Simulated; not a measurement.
# TaGe2N4 bilayer (AB) in a perpendicular field, part 2 of 4

Aim: how the TaGe2N4 bilayer (AB) screens a field along its normal, and what the field does to its bands. A positive field points along +c.

Plane-wave DFT, PBE-D3(BJ), built-in PAW.

So far. Step 2 (Relaxation): The lattice constant a goes from 3.020 to 3.058 Å.

### 3. Atoms held, field 0

A sawtooth potential applies the field, turning back in the middle of the vacuum. With the dipole correction the typed value is the field outside the slab. The induced dipole is small, so the SCF threshold is tight.

The cell differs from the one that the last finished run ended in (c 67.808 → 35.597 Å).

Contents of input.yaml:

```yaml
crystal:
  lattice:
    - [3.0577589413, 0.0, 0.0]
    - [-1.5288794707, 2.6480969218, 0.0]
    - [0.0, 0.0, 35.5973262059]
  atoms:
    - { symbol: "N", position: [0.0, 0.0, 0.2528279778], spin: 0.01 }
    - { symbol: Ge, position: [0.3333333333, 0.6666666667, 0.2700561684] }
    - { symbol: "N", position: [0.3333333333, 0.6666666667, 0.3227398909], spin: 0.01 }
    - { symbol: Ta, position: [0.0, 0.0, 0.3570247724], spin: 0.24 }
    - { symbol: "N", position: [0.3333333333, 0.6666666667, 0.391256504], spin: 0.01 }
    - { symbol: Ge, position: [0.3333333333, 0.6666666667, 0.4439523453] }
    - { symbol: "N", position: [0.0, 0.0, 0.4608554808], spin: 0.01 }
    - { symbol: "N", position: [0.3333333333, 0.6666666667, 0.538937294], spin: -0.01 }
    - { symbol: Ge, position: [0.6666666667, 0.3333333333, 0.5561087717] }
    - { symbol: "N", position: [0.6666666667, 0.3333333333, 0.6087078398], spin: -0.01 }
    - { symbol: Ta, position: [0.3333333333, 0.6666666667, 0.6429877487], spin: -0.24 }
    - { symbol: "N", position: [0.6666666667, 0.3333333333, 0.677251585], spin: -0.01 }
    - { symbol: Ge, position: [0.6666666667, 0.3333333333, 0.729938699] }
    - { symbol: "N", position: [0.3333333333, 0.6666666667, 0.7471720222], spin: -0.01 }
magnetization:
  spin_polarized: true
kpoints:
  mp_grid: { grid: [18, 18, 1] }
  band_path:
    path: [[0, 0, 0], [0.5, 0, 0], [0.33333333, 0.33333333, 0], [0, 0, 0]]
    npoints: 16
hamiltonian:
  xc: pbe
  dispersion: d3bj
scf:
  occupations: { method: fermi_dirac, width: 0.05 }
  convergence: { dr2_threshold: 1.0e-10 }
efield:
  axis: 3
  dipole_correction: true
  ramp_position: 0.97
  ramp_width: 0.06
  amplitude: 0
output:
  dos: { projected: true, e_range: [-6, 5] }
  bader: true
  write_potential: true
  write_density: true
  volumetric_format: npy
  elf: true
```

On the command line:

```console
> dft run input.yaml --threads 4 --pin off --max-ram 12288MiB --backend cpu --events-out ev --progress --plain --runs-dir out
```

Numbers of over 12 decimals in the logs are rounded to 6 here.

What it wrote:

```text
[...]
Crystal: 14 atoms, lattice volume = 288.240 Å³
Basis set: ecut = 420 eV, 5603 PW (Γ)
Bands: 76, of which v1, the nominal top of the filled ones, is band 61 counted from 1 (60 counted from 0)
Symmetry: 6 space group operations
k-points: 37 of 324 (time reversal used)
[...]
Starting moments: Σ|m| = 0.56 μB on 10 of 14 sites
[...]
SCF iter   1: F=—  HF=-40082.555095 eV  |F-HF|=—  |Δ(HF+E_count)|=         —  Δρ=4.00e-2 (↑4.00e-2 ↓4.00e-2)  dr2=2.45e1  dr2_m=1.13e-2  M=0.003 μB ∫|m|=0.148 μB  β_m=0.30  ethr=3.10e-3  p=-0.000 e·Å  D=-2.94e-8 V/Å  ΔV_dip=0.00 eV  dr2_dipole=4.21e-6  V_vac-E_F(+/−)=6.20/6.20 eV  ⟨swp⟩=7.5  Hψ=22250  notcnv=0  defer=309
[...]
efield: sawtooth ramp at fractional position 0.9700 (set: `efield.ramp_position`, or a place that a band, a saddle search or an elastic batch's reference lends), width 0.0600; the density the first Hamiltonian is built on has a dipole p = -0.000 e·Å; the dipole correction subtracts the counter field D = -2.94e-8 V/Å, which shifts the + side's vacuum level by +0.00 eV against the − side's; the planar-averaged density in the ramp window peaks in size at 1.5e-5 e/Å³
[...]
SCF iter   2: F=—  HF=-40106.584103 eV  |F-HF|=—  |Δ(HF+E_count)|=    2.40e1  Δρ=1.92e-2 (↑1.92e-2 ↓1.92e-2)  dr2=4.93e0  dr2_m=5.49e-3  M=0.003 μB ∫|m|=0.144 μB  β_m=0.41  ethr=3.10e-3  p=0.000 e·Å  D=2.89e-4 V/Å  ΔV_dip=-0.01 eV  dr2_dipole=4.94e-7  V_vac-E_F(+/−)=5.45/5.46 eV  ⟨swp⟩=3.0  Hψ=9815  notcnv=0  defer=688
density mixer auto → msr1: a metal under ldos (density of states about μ 0.55 of a free-electron gas's, 26 screened modes)
SCF iter   3: F=—  HF=-40122.429590 eV  |F-HF|=—  |Δ(HF+E_count)|=    1.58e1  Δρ=9.78e-3 (↑9.78e-3 ↓9.78e-3)  dr2=4.51e-1  dr2_m=7.38e-4  M=0.005 μB ∫|m|=0.160 μB  β_m=0.62  ethr=3.10e-3  p=0.000 e·Å  D=3.04e-4 V/Å  ΔV_dip=-0.01 eV  dr2_dipole=5.72e-9  V_vac-E_F(+/−)=5.16/5.17 eV  ⟨swp⟩=3.0  Hψ=9294  notcnv=0  defer=688
[...]
SCF iter  30: F=-40124.418216 eV  HF=-40124.418216 eV  |F-HF|=8.73e-11  |Δ(HF+E_count)|=  4.37e-11  Δρ=1.10e-8 (↑1.10e-8 ↓1.09e-8)  dr2=5.01e-13  dr2_m=1.36e-13  M=0.029 μB ∫|m|=1.240 μB  ethr=1.00e-12  p=-0.000 e·Å  D=-2.29e-4 V/Å  ΔV_dip=0.01 eV  dr2_dipole=1.08e-13  V_vac-E_F(+/−)=5.45/5.44 eV  ⟨swp⟩=13.4  Hψ=26215  notcnv=0
SCF 1 converged in 30 iterations: F = -40124.418216 eV  dr2 = 5.01e-13
[...]
NSCF: frozen V_eff on 49 k-points
efield: sawtooth ramp at fractional position 0.9700 (kept from the solve that this one continues, or follows in the run), width 0.0600; the density the first Hamiltonian is built on has a dipole p = -0.000 e·Å; the dipole correction subtracts the counter field D = -2.29e-4 V/Å, which shifts the + side's vacuum level by +0.01 eV against the − side's; the planar-averaged density in the ramp window peaks in size at 1.3e-5 e/Å³
SCF converged after 30 iterations
Magnetization: 0.0293 μB (61.0147 up, 60.9853 down)
Absolute magnetization: 1.2397 μB (∫|ρ↑−ρ↓|, with the PAW one-centre terms)
[...]
Per-site moments (μB) at R_I (Å): [(0.00556445, 0.770916), (0.00236251, 0.770916), (0.00611809, 0.773602), (0.219379, 0.884859), (0.00636591, 0.773780), (0.00234537, 0.769363), (0.00558413, 0.769363), (-0.00470026, 0.770643), (-0.00223105, 0.770643), (-0.00566993, 0.772359), (-0.209262, 0.885127), (-0.00612701, 0.773652), (-0.00225848, 0.770941), (-0.00535158, 0.770941)]
Free energy (F): -40124.418216 eV
[...]
Internal energy: -40124.381098 eV  (E = F + TS)
E sigma→0 (E₀):  -40124.399657 eV
Entropy (-TS):   -0.037118 eV (-2.651 meV/atom)
Fermi energy:    4.735740 eV
Dipole field:    D = -0.000229 V/Å  (p = -0.000364 e·Å, saw-weighted, corrected)
Work function:   Φ+ = 5.4480 eV   Φ− = 5.4399 eV
Levels:          The Fermi level and band energies are counted from a zero that moves with the ramp; work functions are not
[...]
--- Band table (eV; the first three rows and the last of 74) ---
  k-point 0 ↑: bands = [... 57 lower, 2.4439, 2.6248, 3.1894, 4.8962, 5.2291, 6.3969, 6.4825, 7.0453, ... 11 higher]
  k-point 1 ↑: bands = [... 57 lower, 2.3908, 2.7877, 3.2272, 5.0538, 5.3830, 6.5636, 6.6583, 6.9398, ... 11 higher]
  k-point 2 ↑: bands = [... 57 lower, 2.2425, 2.8947, 3.2317, 5.2160, 5.6068, 6.7753, 6.9184, 6.9723, ... 11 higher]
  k-point 36 ↓: bands = [... 57 lower, 2.3746, 2.9846, 3.0213, 4.8681, 5.4010, 7.1176, 7.6334, 8.8904, ... 11 higher]
--- Bader charges: 14 sites ---
  site symbol  charge [e]  shift [e]    m [muB]
     0      N     -1.4722     0.0153     0.0088
     1     Ge      1.9844     0.0202     0.0064
     2      N     -1.5761     0.0052     0.0605
     3     Ta      2.1295     0.0007     0.4689
     4      N     -1.5772     0.0052     0.0609
     5     Ge      1.9927     0.0204     0.0063
     6      N     -1.4784     0.0155     0.0086
     7      N     -1.4731     0.0154    -0.0075
     8     Ge      1.9857     0.0203    -0.0061
     9      N     -1.5775     0.0053    -0.0576
    10     Ta      2.1260     0.0007    -0.4473
    11      N     -1.5761     0.0052    -0.0580
    12     Ge      1.9843     0.0202    -0.0062
    13      N     -1.4719     0.0153    -0.0085
  estimated error of the sums over rays = 7.1e-4 e
```

Run time: 4.4 min. Hardware: 4 threads of Arm Neoverse V1, shared host; peak memory 2 GiB.

Numbers from this step:

```yaml
energy_at_zero_smearing: -40124.3997 eV
total_moment: 0.02931 μB
work_function_upper_face: 5.448 eV
dipole_along_the_normal: -3.64e-4 e·Å
```

Running mean over a fixed 2.5 Å (it still follows the layers) of the planar mean; the ramp of the sawtooth is left out. Table of electron's electrostatic potential energy less the Fermi level by z:

| z (Å) | electron's electrostatic potential energy less the Fermi level (eV) |
| --- | --- |
| 4 | 5.44 |
| 5 | 5.44 |
| 6 | 5.43 |
| 7 | 5.08 |
| 8 | -0.384 |
| 9 | -7.33 |
| 10 | -8.47 |
| 11 | -6.31 |
| 12 | -10.8 |
| 13 | -12.2 |
| 14 | -7.51 |
| 15 | -7.56 |
| 16 | -8.46 |
| 17 | -4.06 |
| 18 | -0.292 |
| 19 | -6.56 |
| 20 | -8.65 |
| 21 | -6.47 |
| 22 | -9.80 |
| 23 | -12.5 |
| 24 | -8.46 |
| 25 | -6.94 |
| 26 | -8.56 |
| 27 | -5.11 |
| 28 | 2.93 |
| 29 | 5.35 |
| 30 | 5.44 |
| 31 | 5.45 |
| 32 | 5.45 |

The density of states has structure finer than the step of the table below, so its rows give means over 0.2 eV, whole bins alone (the curve runs from -6 to 1.99 eV). Peaks (eV: height): total -5.23: 12.1, -5.09: 13.9, -3.22: 14.5, -2.72: 13.0, -2.44: 16.0, -2.31: 12.4, -1.84: 9.94; up -5.23: 6.89, -5.09: 7.07, -3.27: 7.13, -2.72: 6.27, -2.50: 6.79, -2.44: 7.61, -1.84: 4.99; down -5.78: 4.62, -5.09: 6.82, -3.22: 7.75, -2.72: 6.77, -2.44: 8.43, -2.31: 8.51, -1.84: 4.95.

The density of states by energy, zero at the Fermi level; means over each step; values in states/eV a cell:

| energy (eV) | total | up | down |
| --- | --- | --- | --- |
| -5.8 | 7.76 | 3.91 | 3.85 |
| -5.6 | 7.49 | 3.78 | 3.71 |
| -5.4 | 8.33 | 4.18 | 4.16 |
| -5.2 | 10.8 | 5.52 | 5.30 |
| -5.0 | 9.67 | 4.82 | 4.84 |
| -4.8 | 6.03 | 3.02 | 3.01 |
| -4.6 | 6.76 | 3.38 | 3.38 |
| -4.4 | 6.37 | 3.18 | 3.19 |
| -4.2 | 5.10 | 2.55 | 2.55 |
| -4.0 | 5.29 | 2.66 | 2.63 |
| -3.8 | 5.51 | 2.73 | 2.77 |
| -3.6 | 5.44 | 2.74 | 2.70 |
| -3.4 | 8.60 | 4.28 | 4.32 |
| -3.2 | 12.3 | 6.12 | 6.22 |
| -3.0 | 9.44 | 4.66 | 4.79 |
| -2.8 | 9.83 | 4.88 | 4.96 |
| -2.6 | 11.0 | 5.50 | 5.53 |
| -2.4 | 10.8 | 5.20 | 5.57 |
| -2.2 | 7.83 | 3.85 | 3.98 |
| -2.0 | 6.35 | 3.19 | 3.17 |
| -1.8 | 4.39 | 2.19 | 2.20 |
| -1.6 | 1.33 | 0.676 | 0.649 |
| -1.4 | 0.166 | 0.0909 | 0.0747 |
| -1.2 | 0 | 0 | 0 |
| -1.0 | 0 | 0 | 0 |
| -0.8 | 0 | 0 | 0 |
| -0.6 | 3.41 | 1.87 | 1.54 |
| -0.4 | 2.88 | 1.35 | 1.53 |
| -0.2 | 1.44 | 0.703 | 0.732 |
| 0.0 | 5.01 | 2.59 | 2.43 |
| 0.2 | 2.91 | 1.42 | 1.49 |
| 0.4 | 2.21 | 1.08 | 1.13 |
| 0.6 | 1.01 | 0.505 | 0.510 |
| 0.8 | 1.10 | 0.591 | 0.514 |
| 1.0 | 0 | 0 | 0 |
| 1.2 | 0 | 0 | 0 |
| 1.4 | 0 | 0 | 0 |
| 1.6 | 0.00610 | 0.00297 | 0.00313 |
| 1.8 | 0.227 | 0.114 | 0.113 |

Projected DOS per atom over height of the atomic layer and energy from the Fermi level. Layers: N Ge N Ta N Ge N N Ge N Ta N Ge N from below.

Ten even steps from '_' (0.00 states/eV) to '@' (1.57 states/eV), each cell a mean:
```
____________________________
____________________________
____________________________
______..____________..______
______++____________++______
______@@____________@@______
______**____________##______
______--____________::______
____________________________
____________________________
--__::__::__==--__::__::__--
**__++..==__**++__==..++__##
%%__@@--%%__****__@@--%%__%%
==__##--##__====__##--%%__==
++__##==%%__++**__%%==##__++
::__--::--__----__--::--__::
--__::----__----__------__--
--..--::--..----..--::--..--
==..::::::..====..::::::..==
**::++==++::****::++==++::**
--..++==++..----..++==++..--
--::++--==::----::==--++::--
```
Columns: height of the atomic layer (Å) from 9 to 26.6 (not evenly spaced); rows upwards: energy from the Fermi level (eV) from -5.96 to 1.96.

Projected DOS per atom, spin up over height of the atomic layer and energy from the Fermi level. Layers: N Ge N Ta N Ge N N Ge N Ta N Ge N from below.

Ten even steps from '0' (0.00 states/eV) to '9' (1.22 states/eV), each cell a mean:
```
00000000000000
00000000000000
00000000000000
00000000002000
00010000004000
00020000009000
00080000000000
00040000000000
00000000000000
00000000000000
10101022010102
40302033030305
50525044062605
20424022042503
30525043052403
10212022021201
20222021011102
20212022021202
21111122111113
41222144133314
21333122132312
21323122131312
```
Columns: height of the atomic layer (Å) from 9 to 26.6 (not evenly spaced); rows upwards: energy from the Fermi level (eV) from -5.96 to 1.96.

Projected DOS per atom, spin down over height of the atomic layer and energy from the Fermi level. Layers: N Ge N Ta N Ge N N Ge N Ta N Ge N from below.

Ten even steps from '_' (0.00 states/eV) to '@' (1.19 states/eV), each cell a mean:
```
____________________________
____________________________
____________________________
______::____________________
______++____________..______
______@@____________::______
____________________@@______
____________________--______
____________________________
____________________________
::__..__..__::::__..__..__..
==__--__--__==--__::__--__==
++__**::**__====__++::++__++
--__++::++__::::__==::++__--
--__++::++__--==__++::++__--
..__::..::__::::__::..::__::
::__......__..::__::::::__::
::__::..::__::::__::..::__::
--..........::::..........--
==..==--==..====..::::::..==
::..--::--..::::..==----..::
::..--..--..::::..--::--..::
```
Columns: height of the atomic layer (Å) from 9 to 26.6 (not evenly spaced); rows upwards: energy from the Fermi level (eV) from -5.96 to 1.96.

Deep bands are left out, so band numbers here count from the lowest band kept and differ from the log's. The electronic bands at the labelled points (eV, zero at the Fermi level; # counts the bands kept):

| point | up #22 | up #23 | up #24 | up #25 | down #22 | down #23 | down #24 | down #25 |
| --- | --- | --- | --- | --- | --- | --- | --- | --- |
| Γ | -1.55 | 0.16 | 0.49 | 1.66 | -1.54 | 0.16 | 0.50 | 1.66 |
| halfway | -1.84 | -0.26 | 0.30 | 2.40 | -1.83 | -0.24 | 0.30 | 2.40 |
| M | -2.10 | -0.62 | -0.06 | 2.34 | -2.10 | -0.61 | -0.05 | 2.32 |
| halfway | -1.99 | -0.34 | 0.21 | 3.22 | -1.98 | -0.32 | 0.22 | 3.25 |
| K | -1.72 | 0.11 | 0.66 | 2.36 | -1.71 | 0.13 | 0.67 | 2.38 |
| halfway | -1.94 | -0.42 | 0.15 | 2.87 | -1.94 | -0.40 | 0.15 | 2.87 |
| Γ | -1.55 | 0.16 | 0.49 | 1.66 | -1.54 | 0.16 | 0.50 | 1.66 |

Spin density in the ca plane at fractional y = 0.667, with atoms of Ge and N and Ta within 0.2 Å of it.

Ten even steps from '0' (-0.10 e/Å³) to '9' (0.01 e/Å³), each cell a mean:
```
99999999999999999999998667999999999999999999
99999999999999999999998667999999999999999999
99999999999999999999888547889999999999999999
99999999999999999998767426678899999999999999
99999999999998899998621553057899988899999999
99999999999998899988610562057899988899999999
99999999999999999998766426678899999999999999
99999999999999999999887437888999999999999999
```
Columns run along c (16.0 Å, from fractional 0.40 to 0.85 of the cell), rows up along a (3.1 Å). Atoms in or near the plane, at fractional coordinates: Ge at (0.44, 0.33), N at (0.54, 0.33), Ta at (0.64, 0.33), N at (0.75, 0.33).

Valence density in the ca plane at fractional y = 0.667, with atoms of Ge and N and Ta within 0.2 Å of it. It is the smooth field of the valence electrons, not physical close to the nuclei.

Values in e/Å³, 5 rows by 16 columns, each cell a mean:
```
 0  0  0  0  0  0  0  0  1  0  0  0  0  0  0  0
 0  0  0  0  0  1  0  0  1  0  0  0  0  0  0  1
 0  0  0  0  0  8  1  2  1  1  2  6  3  0  1  2
 0  0  0  0  0 15  2  3  1  2  2 12  6  0  1  3
 0  0  0  0  0  1  0  1  0  1  1  1  1  0  0  1
```
Columns run along c (16.0 Å, from fractional 0.12 to 0.56 of the cell), rows up along a (3.1 Å). Atoms in or near the plane, at fractional coordinates: Ge at (0.27, 0.33), N at (0.32, 0.33), N at (0.39, 0.33), Ge at (0.44, 0.33), N at (0.54, 0.33).

ELF in the ca plane at fractional y = 0.667, with atoms of Ge and N and Ta within 0.2 Å of it. It is the smooth field of the valence electrons, not physical close to the nuclei.

Ten even steps from '0' (0.00) to '9' (0.81), each cell a mean:
```
00000000000000000246777531112124421210136777
00000000000000000246777531011124411110136777
00000000000000000024565432367522236753234565
00000000000000000001333224799962279996322332
00000000000000000001220014984783386488400122
00000000000000000001220014973783386388400022
00000000000000000001332124799972289997321232
00000000000000000023565432468632237863234565
```
Columns run along c (16.0 Å, from fractional 0.04 to 0.49 of the cell), rows up along a (3.1 Å). Atoms in or near the plane, at fractional coordinates: Ge at (0.27, 0.33), N at (0.32, 0.33), N at (0.39, 0.33), Ge at (0.44, 0.33).

The work function of the upper face is 5.45 eV.

### 4. Single point, field 0.03 V/Å

input.yaml: that of step 3 with these lines changed.

```diff
@@ -38,6 +38,4 @@
   ramp_width: 0.06
-  amplitude: 0
+  amplitude: 0.03
 output:
-  dos: { projected: true, e_range: [-6, 5] }
-  bader: true
   write_potential: true
@@ -45,2 +43 @@
   volumetric_format: npy
-  elf: true
```

What it wrote:

```text
[...]
Crystal: 14 atoms, lattice volume = 288.240 Å³
Basis set: ecut = 420 eV, 5603 PW (Γ)
Bands: 76, of which v1, the nominal top of the filled ones, is band 61 counted from 1 (60 counted from 0)
Symmetry: 6 space group operations
k-points: 37 of 324 (time reversal used)
[...]
Starting moments: Σ|m| = 0.56 μB on 10 of 14 sites
[...]
k-point 1 ↑: bands = [... 57 lower, 2.3917, 2.7879, 3.2271, 5.0525, 5.3862, 6.5637, 6.6574, 6.9387, ... 11 higher]
  k-point 2 ↑: bands = [... 57 lower, 2.2434, 2.8948, 3.2317, 5.2158, 5.6094, 6.7729, 6.9135, 6.9801, ... 11 higher]
  k-point 36 ↓: bands = [... 57 lower, 2.3693, 2.9887, 3.0174, 4.8660, 5.4004, 7.1154, 7.6329, 8.8898, ... 11 higher]
[key lines of the parts left out:]
SCF converged after 29 iterations
Magnetization: 0.0235 μB (61.0118 up, 60.9882 down)
Free energy (F): -40124.418579 eV
Fermi energy:    4.735736 eV
Dipole field:    D = 0.015424 V/Å  (p = 0.024569 e·Å, saw-weighted, corrected)
```

Run time: 3.7 min. Hardware: 4 threads; peak memory 2 GiB; 15 min of CPU time.

The dipole is 0.0246 e·Å.

### 5. Single point, field -0.03 V/Å

input.yaml: that of step 4 with these lines changed.

```diff
@@ -38,3 +38,3 @@
   ramp_width: 0.06
-  amplitude: 0.03
+  amplitude: -0.03
 output:
```

What it wrote:

```text
[...]
Crystal: 14 atoms, lattice volume = 288.240 Å³
Basis set: ecut = 420 eV, 5603 PW (Γ)
Bands: 76, of which v1, the nominal top of the filled ones, is band 61 counted from 1 (60 counted from 0)
Symmetry: 6 space group operations
k-points: 37 of 324 (time reversal used)
[...]
Starting moments: Σ|m| = 0.56 μB on 10 of 14 sites
[...]
k-point 1 ↑: bands = [... 57 lower, 2.3900, 2.7875, 3.2273, 5.0550, 5.3798, 6.5629, 6.6597, 6.9411, ... 11 higher]
  k-point 2 ↑: bands = [... 57 lower, 2.2416, 2.8945, 3.2317, 5.2161, 5.6042, 6.7774, 6.9229, 6.9649, ... 11 higher]
  k-point 36 ↓: bands = [... 57 lower, 2.3798, 2.9806, 3.0252, 4.8701, 5.4016, 7.1198, 7.6337, 8.8909, ... 11 higher]
[key lines of the parts left out:]
SCF converged after 28 iterations
Magnetization: 0.0351 μB (61.0176 up, 60.9824 down)
Free energy (F): -40124.418601 eV
Fermi energy:    4.735708 eV
Dipole field:    D = -0.015877 V/Å  (p = -0.025291 e·Å, saw-weighted, corrected)
```

The job ended after 3.6 min (4 threads; peak memory 2 GiB; 14 min of CPU time).

The dipole is -0.0253 e·Å.

### 6. Atoms held, field 0.15 V/Å

input.yaml: that of step 5 with these lines changed.

```diff
@@ -36,5 +36,5 @@
   dipole_correction: true
-  ramp_position: 0.97
-  ramp_width: 0.06
-  amplitude: -0.03
+  ramp_position: 0.9553
+  ramp_width: 0.0893
+  amplitude: 0.15
 output:
```

What it wrote:

```text
[...]
Crystal: 14 atoms, lattice volume = 288.240 Å³
Basis set: ecut = 420 eV, 5603 PW (Γ)
Bands: 76, of which v1, the nominal top of the filled ones, is band 61 counted from 1 (60 counted from 0)
Symmetry: 6 space group operations
k-points: 37 of 324 (time reversal used)
[...]
Starting moments: Σ|m| = 0.56 μB on 10 of 14 sites
[...]
k-point 1 ↑: bands = [... 57 lower, 2.3951, 2.7879, 3.2274, 5.0467, 5.3987, 6.5577, 6.6583, 6.9348, ... 11 higher]
  k-point 2 ↑: bands = [... 57 lower, 2.2470, 2.8945, 3.2323, 5.2147, 5.6195, 6.7604, 6.8943, 7.0121, ... 11 higher]
  k-point 36 ↓: bands = [... 57 lower, 2.3606, 3.0026, 3.0057, 4.8574, 5.3978, 7.1063, 7.6310, 8.8860, ... 11 higher]
[key lines of the parts left out:]
SCF converged after 26 iterations
Magnetization: 0.0003 μB (61.0001 up, 60.9999 down)
Free energy (F): -40124.427510 eV
Fermi energy:    4.735488 eV
Dipole field:    D = 0.078031 V/Å  (p = 0.124297 e·Å, saw-weighted, corrected)
```

The job ended after 3.6 min (4 threads; peak memory 2 GiB; 14 min of CPU time).

The dipole is 0.124 e·Å.

(Continued in part 3 of 4.)

[Logs are printed without paths, hosts, clocks, repeated set-up lines and the standing remarks that a program may print on its own settings, such as how far it seeks lower states.]

[Hosts, paths, dates, database ids (printed as entryN), source tags and the programs' standing remarks are cut or masked in the printed files.]

[Maps of the electrostatic potential energy from the program leave out the sawtooth potential of an applied field or a dipole correction, so their vacuum need not be flat; planar profiles and work functions include it.]
